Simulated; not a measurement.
# 2H-MoS2 on Mg(0001): work function and capacitance, part 3 of 6

Aim: how a film of 2H-MoS2 changes the work function of Mg(0001), and how thick it looks to a field.

Plane-wave DFT, PBE-D3(BJ), built-in PAW (the session's first sound run).

So far, work function, upper face (eV): step 2 (the bare metal) 3.80; step 3 (7 atoms, units 1) 4.54.

### Step 7. Field on, atoms free, 7 atoms, units 1, field 0.1 V/Å

This step: plane-wave DFT, PBE-D3(BJ), built-in PAW.

Now the atoms may follow the field. A weak field makes forces of meV/Å to tens of meV/Å, so the force tolerance is set well below the usual one.

input.yaml reads:

```yaml
crystal:
  lattice:
    - [3.18, 0.0, 0.0]
    - [-1.59, 2.753960784, 0.0]
    - [0.0, 0.0, 32.2411178191]
  atoms:
    - { symbol: Mg, position: [0.3333333333, 0.6666666667, 0.279146649] }
    - { symbol: Mg, position: [0.0, 0.0, 0.3606008149] }
    - { symbol: Mg, position: [0.3333333333, 0.6666666667, 0.4389867839] }
    - { symbol: Mg, position: [0.0, 0.0, 0.5170837342] }
    - { symbol: S, position: [0.0, 0.0, 0.5973700713] }
    - { symbol: Mo, position: [0.6666666667, 0.3333333333, 0.6463788823] }
    - { symbol: S, position: [0.0, 0.0, 0.6946866195] }
kpoints:
  mp_grid: { grid: [12, 12, 1] }
hamiltonian:
  xc: pbe
  dispersion: d3bj
scf:
  occupations: { method: fermi_dirac, width: 0.1 }
  convergence: { dr2_threshold: 1.0e-10 }
efield:
  axis: 3
  dipole_correction: true
  ramp_position: 0.97
  ramp_width: 0.06
  amplitude: 0.1
relax:
  f_tol: 0.001
  max_steps: 60
  constraints: [{ sites: [0, 1] }]
output:
  write_potential: true
  write_density: true
  volumetric_format: npy
```

Launch:

```bash
$ dft run input.yaml --threads 4 --pin off --max-ram 8192MiB --backend cpu --events-out ev --progress --plain --runs-dir out
```

Numbers of over 12 decimals in the logs are rounded to 6 here.

What it wrote:

```text
[...]
Crystal: 7 atoms, lattice volume = 282.355 Å³
Basis set: ecut = 420 eV, 5543 PW (Γ), exchange–correlation on 48×48×432 points (8 copies of the dense FFT grid, shifted against one another)
Bands: 40, of which v1, the nominal top of the filled ones, is band 33 counted from 1 (32 counted from 0)
Symmetry: 6 space group operations
[...]
k-points: 19 of 144 (time reversal used)
[...]
SCF iter   1: F=—  HF=-14461.311677 eV  |F-HF|=—  |Δ(HF+E_count)|=         —  Δρ=3.89e-2  dr2=7.80e0  ethr=3.10e-3  p=0.077 e·Å  D=4.96e-2 V/Å  ΔV_dip=-1.60 eV  dr2_dipole=1.13e-1  V_vac-E_F(+/−)=5.48/4.12 eV  ⟨swp⟩=11.3  Hψ=4088  notcnv=0
[...]
SCF iter  14: F=-14459.787690 eV  HF=-14459.787690 eV  |F-HF|=4.55e-11  |Δ(HF+E_count)|=  9.53e-10  Δρ=1.07e-7  dr2=5.69e-11  ethr=1.00e-12  p=0.039 e·Å  D=2.50e-2 V/Å  ΔV_dip=-0.81 eV  dr2_dipole=1.50e-14  V_vac-E_F(+/−)=5.27/3.11 eV  ⟨swp⟩=8.0  Hψ=3856  notcnv=0
SCF 1 converged in 14 iterations: F = -14459.787690 eV  dr2 = 5.69e-11
[...]
relax step   1: F+E_penalty+E_count = -14459.78768959 eV  Δ(F+E_penalty+E_count) = +0.000e0 eV  max|allowed force component| = 9.061e-3 eV/Å  Δτ_max = 0.0000 Å  (14 SCF iters, accepted)
[...]
SCF iter   8: F=-14459.787693 eV  HF=-14459.787693 eV  |F-HF|=5.82e-11  |Δ(HF+E_count)|=  2.15e-10  Δρ=3.86e-8  dr2=1.12e-11  ethr=1.00e-12  p=0.039 e·Å  D=2.50e-2 V/Å  ΔV_dip=-0.81 eV  dr2_dipole=8.63e-13  V_vac-E_F(+/−)=5.26/3.11 eV  ⟨swp⟩=7.1  Hψ=3638  notcnv=0
SCF 2 converged in 8 iterations: F = -14459.787693 eV  dr2 = 1.12e-11
relax step   2: F+E_penalty+E_count = -14459.78769317 eV  Δ(F+E_penalty+E_count) = -3.573e-6 eV  max|allowed force component| = 9.508e-4 eV/Å  Δτ_max = 0.0014 Å  (8 SCF iters, accepted)
SCF iter   1: F=—  HF=-14459.787670 eV  |F-HF|=—  |Δ(HF+E_count)|=         —  Δρ=7.18e-5  dr2=1.15e-5  ethr=2.33e-7  p=0.039 e·Å  D=2.50e-2 V/Å  ΔV_dip=-0.81 eV  dr2_dipole=1.30e-7  V_vac-E_F(+/−)=5.26/3.11 eV  ⟨swp⟩=2.0  Hψ=1338  notcnv=0
[...]
SCF iter   8: F=-14459.787694 eV  HF=-14459.787694 eV  |F-HF|=1.27e-11  |Δ(HF+E_count)|=  9.46e-11  Δρ=2.25e-8  dr2=6.47e-12  ethr=1.00e-12  p=0.039 e·Å  D=2.50e-2 V/Å  ΔV_dip=-0.81 eV  dr2_dipole=1.05e-13  V_vac-E_F(+/−)=5.26/3.11 eV  ⟨swp⟩=7.0  Hψ=3554  notcnv=0
SCF 3 converged in 8 iterations: F = -14459.787694 eV  dr2 = 6.47e-12
relax step   3: F+E_penalty+E_count = -14459.78769402 eV  Δ(F+E_penalty+E_count) = -8.550e-7 eV  max|allowed force component| = 9.554e-4 eV/Å  Δτ_max = 0.0013 Å  (8 SCF iters, accepted)
[...]
SCF converged after 8 iterations
Free energy (F): -14459.787694 eV
[...]
Internal energy: -14459.684692 eV  (E = F + TS)
E sigma→0 (E₀):  -14459.736193 eV
Entropy (-TS):   -0.103002 eV (-14.715 meV/atom)
Fermi energy:    2.042217 eV
Dipole field:    D = 0.025045 V/Å  (p = 0.039081 e·Å, saw-weighted, corrected)
Work function:   not extracted (applied field tilts the vacuum); planar V_es + V_field profile in the machine report
[...]
--- Forces (eV/Å), atoms counted from 1 ---
  atom   1  Mg     0.00000000    -0.00000000     0.05249580
  atom   2  Mg     0.00000000     0.00000000    -0.05284323
  atom   3  Mg     0.00000000    -0.00000000    -0.00000135
  atom   4  Mg     0.00000000     0.00000000     0.00012624
  atom   5  S     -0.00000000     0.00000000    -0.00046165
  atom   6  Mo    -0.00000000     0.00000000     0.00095540
  atom   7  S      0.00000000    -0.00000000    -0.00026965
  max |Σ_I F_I| component: 1.57e-6 eV/Å
--- Band table (eV; the first three rows and the last of 19) ---
  k-point 0: bands = [... 29 lower, -0.9742, -0.9742, -0.2276, 0.4128, 1.9870, 3.1132, 3.1132, 3.5250, ... 3 higher]
  k-point 1: bands = [... 29 lower, -1.1385, -0.9932, -0.0876, 0.4171, 1.9981, 2.9907, 3.1671, 3.2946, ... 3 higher]
  k-point 2: bands = [... 29 lower, -1.5089, -1.0027, 0.0831, 0.4055, 1.9798, 2.9678, 3.0135, 3.1413, ... 3 higher]
  k-point 18: bands = [... 29 lower, 1.6410, 1.6744, 1.6820, 2.2261, 2.2375, 2.3981, 2.4245, 3.4153, ... 3 higher]
--- Relaxed structure (3 steps of the walk, 3 accepted, 0 SCFs on fresh bases) ---
  F+E_penalty+E_count = -14459.78769402 eV   max|allowed force component| = 9.554e-4 eV/Å
  atoms:
    - { symbol: Mg, position: [0.333333, 0.666667, 0.279147] }
[...]
- { symbol: Mg, position: [0.333333, 0.666667, 0.439005] }
[...]
- { symbol: S, position: [-2.1054950620718615e-17, -1.2084060129144472e-17, 0.597452] }
    - { symbol: Mo, position: [0.666667, 0.333333, 0.646442] }
[...]
```

It took 15 s on 4 threads of Arm Neoverse V1, shared host; peak memory 0.64 GiB.

No atom moved by 0.005 Å in the relaxation.

This step gave:

```
energy at zero smearing : -14459.7362 eV
dipole along the normal : 0.03908 e·Å
```

The relaxation took 3 steps and lowered the energy by 4.4e-6 eV; the largest force on the free atoms ends at 9.6e-4 eV/Å.

The dipole is 0.0391 e·Å.

### Step 8. Relaxing in the field, 7 atoms, units 1, field -0.1 V/Å

The opposite sign, again from the field-free geometry; the difference of the two cancels what relaxes without a field.

input.yaml: that of step 7 with these lines changed.

```diff
@@ -26,3 +26,3 @@
   ramp_width: 0.06
-  amplitude: 0.1
+  amplitude: -0.1
 relax:
```

What it wrote:

```text
[...]
Crystal: 7 atoms, lattice volume = 282.355 Å³
Basis set: ecut = 420 eV, 5543 PW (Γ), exchange–correlation on 48×48×432 points (8 copies of the dense FFT grid, shifted against one another)
Bands: 40, of which v1, the nominal top of the filled ones, is band 33 counted from 1 (32 counted from 0)
Symmetry: 6 space group operations
[...]
k-points: 19 of 144 (time reversal used)
[...]
SCF iter   1: F=—  HF=-14461.325424 eV  |F-HF|=—  |Δ(HF+E_count)|=         —  Δρ=3.89e-2  dr2=7.91e0  ethr=3.10e-3  p=-0.077 e·Å  D=-4.96e-2 V/Å  ΔV_dip=1.60 eV  dr2_dipole=1.22e-1  V_vac-E_F(+/−)=4.07/5.37 eV  ⟨swp⟩=11.6  Hψ=4078  notcnv=0
[...]
SCF iter  13: F=-14459.795714 eV  HF=-14459.795714 eV  |F-HF|=6.46e-10  |Δ(HF+E_count)|=  7.69e-10  Δρ=1.26e-7  dr2=6.83e-11  ethr=1.00e-12  p=-0.119 e·Å  D=-7.63e-2 V/Å  ΔV_dip=2.46 eV  dr2_dipole=1.58e-12  V_vac-E_F(+/−)=3.83/4.27 eV  ⟨swp⟩=6.2  Hψ=4365  notcnv=0
SCF 1 converged in 13 iterations: F = -14459.795714 eV  dr2 = 6.83e-11
[...]
relax step   1: F+E_penalty+E_count = -14459.79571365 eV  Δ(F+E_penalty+E_count) = +0.000e0 eV  max|allowed force component| = 8.772e-3 eV/Å  Δτ_max = 0.0000 Å  (13 SCF iters, accepted)
[...]
SCF iter   7: F=-14459.795717 eV  HF=-14459.795717 eV  |F-HF|=8.73e-11  |Δ(HF+E_count)|=  7.09e-10  Δρ=8.08e-8  dr2=8.04e-11  ethr=1.00e-12  p=-0.119 e·Å  D=-7.64e-2 V/Å  ΔV_dip=2.46 eV  dr2_dipole=1.12e-13  V_vac-E_F(+/−)=3.83/4.27 eV  ⟨swp⟩=7.7  Hψ=3700  notcnv=0
SCF 2 converged in 7 iterations: F = -14459.795717 eV  dr2 = 8.04e-11
relax step   2: F+E_penalty+E_count = -14459.79571672 eV  Δ(F+E_penalty+E_count) = -3.074e-6 eV  max|allowed force component| = 9.821e-4 eV/Å  Δτ_max = 0.0011 Å  (7 SCF iters, accepted)
[...]
SCF converged after 7 iterations
Free energy (F): -14459.795717 eV
[...]
Internal energy: -14459.691743 eV  (E = F + TS)
E sigma→0 (E₀):  -14459.743730 eV
Entropy (-TS):   -0.103974 eV (-14.853 meV/atom)
Fermi energy:    2.136392 eV
Dipole field:    D = -0.076389 V/Å  (p = -0.119196 e·Å, saw-weighted, corrected)
Work function:   not extracted (applied field tilts the vacuum); planar V_es + V_field profile in the machine report
[...]
--- Forces (eV/Å), atoms counted from 1 ---
  atom   1  Mg     0.00000000    -0.00000000     0.05294961
  atom   2  Mg     0.00000000     0.00000000    -0.05250886
  atom   3  Mg     0.00000000    -0.00000000    -0.00002277
  atom   4  Mg     0.00000000     0.00000000     0.00079062
  atom   5  S      0.00000000    -0.00000000     0.00018046
  atom   6  Mo    -0.00000000    -0.00000000    -0.00040640
  atom   7  S      0.00000000    -0.00000000    -0.00098208
  max |Σ_I F_I| component: 5.81e-7 eV/Å
--- Band table (eV; the first three rows and the last of 19) ---
  k-point 0: bands = [... 29 lower, -0.8909, -0.8909, -0.1376, 0.4907, 2.0990, 3.1954, 3.1954, 3.5997, ... 3 higher]
  k-point 1: bands = [... 29 lower, -1.0555, -0.9090, -0.0001, 0.4969, 2.1071, 3.0782, 3.2488, 3.3673, ... 3 higher]
  k-point 2: bands = [... 29 lower, -1.4296, -0.9208, 0.1568, 0.5025, 2.0787, 3.0536, 3.0932, 3.2229, ... 3 higher]
  k-point 18: bands = [... 29 lower, 1.7322, 1.7652, 1.7732, 2.3150, 2.3224, 2.4903, 2.5185, 3.4937, ... 3 higher]
--- Relaxed structure (2 steps of the walk, 2 accepted, 0 SCFs on fresh bases) ---
  F+E_penalty+E_count = -14459.79571672 eV   max|allowed force component| = 9.821e-4 eV/Å
  atoms:
    - { symbol: Mg, position: [0.333333, 0.666667, 0.279147] }
[...]
- { symbol: Mg, position: [0.333333, 0.666667, 0.438976] }
[...]
- { symbol: S, position: [-2.118603537916246e-17, -1.2084060129144471e-17, 0.597335] }
    - { symbol: Mo, position: [0.666667, 0.333333, 0.646365] }
[...]
```

The job ended after 11 s (4 threads; peak memory 0.64 GiB).

No atom moved by 0.005 Å in the relaxation.

This step gave:

| Property | Result |
| --- | --- |
| energy at zero smearing | -14459.7437 eV |
| dipole along the normal | -0.1192 e·Å |

The relaxation took 2 steps and lowered the energy by 3.1e-6 eV; the largest force on the free atoms ends at 9.8e-4 eV/Å.

The dipole is -0.119 e·Å.

### Step 9. Response with the atoms relaxed, 7 atoms, units 1

This step: plane-wave DFT, PBE-D3(BJ), built-in PAW; a film on a metal in a field, atoms relaxed.

The two relaxed runs give the static response.

Numbers from this step:

| Quantity | Value |
| --- | --- |
| equivalent conductor thickness p/(ε₀AE) | 16.35 Å |
| vacuum-equivalent thickness | -0.9918 Å |
| film thickness | 5.727 Å |

Local field over the applied field, running mean. From the potentials at -0.1 and 0.1 V/Å; running mean over 2.626 and then 6.263 Å. Table of local field over applied field by z:

```csv
z (Å),local field over applied field
4.5,0.672
5.0,0.770
5.5,0.742
6.0,0.664
6.5,0.584
7.0,0.504
7.5,0.425
8.0,0.347
8.5,0.271
9.0,0.199
9.5,0.136
10.0,0.0825
10.5,0.0415
11.0,0.0167
11.5,0.00589
12.0,0.00652
12.5,0.00588
13.0,0.00278
13.5,0.00109
14.0,0.00142
14.5,0.00347
15.0,0.00238
15.5,0.00459
16.0,0.0113
16.5,0.0160
17.0,0.00492
17.5,0.00134
18.0,0.00312
18.5,-0.00233
19.0,-0.00178
19.5,0.0184
20.0,0.0479
20.5,0.0822
21.0,0.137
21.5,0.205
22.0,0.275
22.5,0.344
23.0,0.427
23.5,0.518
24.0,0.595
24.5,0.671
25.0,0.757
25.5,0.831
26.0,0.886
26.5,0.932
27.0,0.947
```

From the metal's top layer to the film's top atom it is 5.7 Å, gap included. Seen from far outside, the potential is that of a bare conductor whose surface lies 0.99 Å over the top atom: the vacuum-equivalent thickness, -0.99 Å.

[end of part 3 of 6]

[Logs are printed without paths, hosts, clocks, repeated set-up lines and the standing remarks that a program may print on its own settings, such as how far it seeks lower states.]

[Hosts, paths, dates, database ids (printed as entryN), source tags and the programs' standing remarks are cut or masked in the printed files.]

[Maps of the electrostatic potential energy from the program leave out the sawtooth potential of an applied field or a dipole correction, so their vacuum need not be flat; planar profiles and work functions include it.]
